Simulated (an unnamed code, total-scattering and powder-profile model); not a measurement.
**Reading a pair distribution function**

The sample is crystalline BeCd3. Simulated PDF in the usual small-box form: Gaussian pair peaks weighted by bi bj/⟨b⟩² (atomic numbers for X-rays), the baseline −4πρ₀r, resolution damping and a Fourier cut at Qmax. Settings: X-ray weights (bi = Z), Uiso Cd 0.007, Be 0.0104 Å², Qmax 25 Å⁻¹, Qdamp 0.04 Å⁻¹, Qbroad 0.01 Å⁻¹, δ₂ 2.5 Å², r up to 12.0 Å.

```text
 0.90  -0.62   1.00  -0.67   1.10  -0.72   1.20  -0.83
 1.30  -0.85   1.40  -0.95   1.50  -1.01   1.60  -1.05
 1.70  -1.17   1.80  -1.18   1.90  -1.29   2.00  -1.34
 2.10  -1.38   2.20  -1.52   2.30  -1.48   2.40  -1.65
 2.50  -1.65   2.60  -1.59   2.70  -0.41   2.80   4.54
 2.90   7.90   3.00   3.97   3.10  -0.53   3.20   0.47
 3.30   3.40   3.40   3.06   3.50  -0.24   3.60  -2.15
 3.70  -2.36   3.80  -2.59   3.90  -2.55   4.00  -2.66
 4.10  -2.75   4.20  -2.73   4.30  -2.90   4.40  -2.71
 4.50  -1.63   4.60   2.76   4.70   7.79   4.80   6.01
 4.90   0.27   5.00  -2.71   5.10  -3.32   5.20  -3.24
 5.30  -2.17   5.40   2.50   5.50   8.94   5.60   9.34
 5.70   4.76   5.80   1.53   5.90  -0.95   6.00  -3.15
 6.10  -3.82   6.20  -4.04   6.30  -4.11   6.40  -3.96
 6.50  -3.26   6.60  -1.41   6.70  -0.59   6.80  -2.06
 6.90  -3.69   7.00  -4.00   7.10  -1.79   7.20   3.34
 7.30   8.08   7.40   9.17   7.50   6.34   7.60   0.98
 7.70  -3.43   7.80  -4.70   7.90  -4.49   8.00  -2.01
 8.10   3.80   8.20   6.68   8.30   2.59   8.40  -2.43
 8.50  -2.04   8.60   2.74   8.70   5.08   8.80   1.29
 8.90  -3.56   9.00  -5.33   9.10  -5.64   9.20  -5.36
 9.30  -3.73   9.40  -1.43   9.50  -1.08   9.60  -2.88
 9.70  -1.56   9.80   5.50   9.90  12.12  10.00  11.06
10.10   3.78  10.20  -2.69  10.30  -5.09  10.40  -3.37
10.50   0.86  10.60   2.21  10.70  -0.96  10.80  -2.56
10.90   0.48  11.00   3.61  11.10   2.36  11.20  -2.02
11.30  -5.35  11.40  -5.89  11.50  -4.86  11.60  -4.19
11.70  -3.90  11.80  -0.59
```
(pairs of r in Å and G in Å⁻²)

**Question.** Assign the peaks at low r and give the coordination.

| maximum (Å) | G (Å⁻²) | heaviest pairs near it |
| --- | --- | --- |
| 2.90 | 7.9 | Cd–Cd 2.896 Å, 5.3 per Cd on average |
| 3.34 | 3.8 | Cd–Cd 3.344 Å, 4 per Cd on average |

Weights bi bj/⟨b⟩² an atom pair: Cd–Cd 1.68, Cd–Be 0.14, Be–Be 0.01.

Further pairs under 3.3 Å, not among the heaviest above: Cd–Be 2.896 Å, 2.7 per Cd.

Below the shortest distance G follows −4πρ₀r with ρ₀ = 0.0535 Å⁻³, a slope of -0.672 Å⁻³. The cut at Qmax adds ripples of period 2π/Qmax = 0.25 Å.

The structure:

Space group Fm-3m (no. 225), a = 6.6879 Å.

| site | atom | x | y | z |
| --- | --- | --- | --- | --- |
| 4b | Cd | 1/2 | 0 | 0 |
| 8c | Cd | 1/4 | 1/4 | 3/4 |
| 4a | Be | 0 | 0 | 0 |

The structure is made up (other elements in a known structure type) and was relaxed with DFT (r2SCAN) in that symmetry; it need not be stable.

Run time: 4 s on 4 threads of AMD EPYC 9B45 (Zen 5), shared host (unnamed code, cell relaxation, r2SCAN, BeCd3, 4 atoms, k-mesh 7×7×7, cutoff 500 eV).

[Logs are printed without paths, hosts, clocks, repeated set-up lines and the standing remarks that a program may print on its own settings, such as how far it seeks lower states.]

[A formula made up here can match a known compound.]
